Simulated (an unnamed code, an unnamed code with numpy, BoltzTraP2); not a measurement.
## Ba2SeS (invented, CuAu-ordered zincblende type): Seebeck coefficient, 600 K against p-type doping, fitted and tested on a withheld row

System: Ba2SeS (invented, CuAu-ordered zincblende type), 1 S, 1 Se and 2 Ba in the cell, space group P-4m2. Cell as run: a = 5.076, b = 5.076, c = 7.166 Å, angles 90.0, 90.0, 90.0°, 4 atoms. From the study “Carriers in Ba2SeS (invented, CuAu-ordered zincblende type)”.

Method: DFT PBE, scalar-relativistic, plane waves, PAW (unnamed code). Settings shared by all rows: cutoff 420 eV. Semilocal functionals usually give gaps that are too small, and light masses that are too light along with them. Spin–orbit coupling is left out, which can shift and split bands of the heavier elements. The structure was built on a prototype and is not known to exist; its stability against other structures was not tested.

Boltzmann transport in rigid bands with a constant relaxation time, without phonon drag. Mean of the diagonal.

Computed values, one withheld:

```
p-type doping (cm⁻³)  Seebeck coefficient, 600 K (μV/K)
            1.000e17                             1028.5
            1.000e18                              830.1
            3.000e18                                  ?
            1.000e19                              631.7
            3.000e19                              537.0
            1.000e20                              433.4
            3.000e20                              339.0
            1.000e21                              236.0
```

Q: Fit the rows given and predict the Seebeck coefficient, 600 K at p-type doping = 3.000e18 cm⁻³.

**Law.** For a non-degenerate semiconductor the Seebeck coefficient moves by (k/e) ln 10 = 198 μV/K for each decade of carriers, a straight line in log10 n. Only rows with |S| over 200 μV/K (a picked bound, near the onset of degeneracy) and past any maximum of |S| are used. In symbols, S = c0 + c1 log10 n, with Seebeck coefficient, 600 K in μV/K.

**Fit.** Least squares on 7 rows: the means are 19.2791 for log10 n and 576.529 for the value; the sums about the means are Sxx = 11.8636 and Sxy = -2351.38. So c1 = Sxy/Sxx = -198.201 and c0 = 576.529 − c1 × 19.2791 = 4397.68.

```
p-type doping (cm⁻³)  log10 n  computed      fit  computed − fit
            1.000e17       17    1028.5  1028.26            0.24
            1.000e18       18     830.1   830.06            0.04
            1.000e19       19     631.7   631.86           -0.16
            3.000e19   19.477     537.0   537.32           -0.32
            1.000e20       20     433.4   433.66           -0.26
            3.000e20   20.477     339.0   339.12           -0.12
            1.000e21       21     236.0   235.46            0.54
```

The slope is -198 μV/K a decade, 100 % of the non-degenerate 198.

**Prediction.** At p-type doping = 3.000e18 cm⁻³, log10 n = 18.477, so the law predicts 735.52 μV/K. The computed value is 735.4 μV/K, 0.12 below the prediction (under 0.1 % of it). The row lies between fitted rows, so this is an interpolation. The miss is smaller than the rms residual of the fit, 0.28.

Measured cost of this study's runs, whether or not they are used above (unnamed code, PBE, Ba2SeS, 4 atoms, cutoff 420 eV), all on 2 threads of Intel Xeon Platinum 8375C at 2.90GHz (Ice Lake), shared host:

| run | k-mesh | dense mesh | runs | wall time |
| --- | --- | --- | --- | --- |
| SCF | 4×4×4 | – | 1 | 3.7 s |
| cell relaxation | 6×6×4 | – | 3 | 12 to 45 s each |
| SCF | 6×6×4 | – | 1 | 14 s |
| SCF, dense-mesh levels and bands, from a saved state | 6×6×4 | 12×12×8 | 1 | 30 s |
| SCF and states at listed k-points, from a saved state | 6×6×4 | – | 3 | 7.8 to 42 s each |

[Launcher and loader lines and one remark on files are left out of these logs.]

[Logs are printed without paths, hosts, clocks, repeated set-up lines and the standing remarks that a program may print on its own settings, such as how far it seeks lower states.]

[Hosts, paths, dates, database ids (printed as entryN), source tags and the programs' standing remarks are cut or masked in the printed files.]
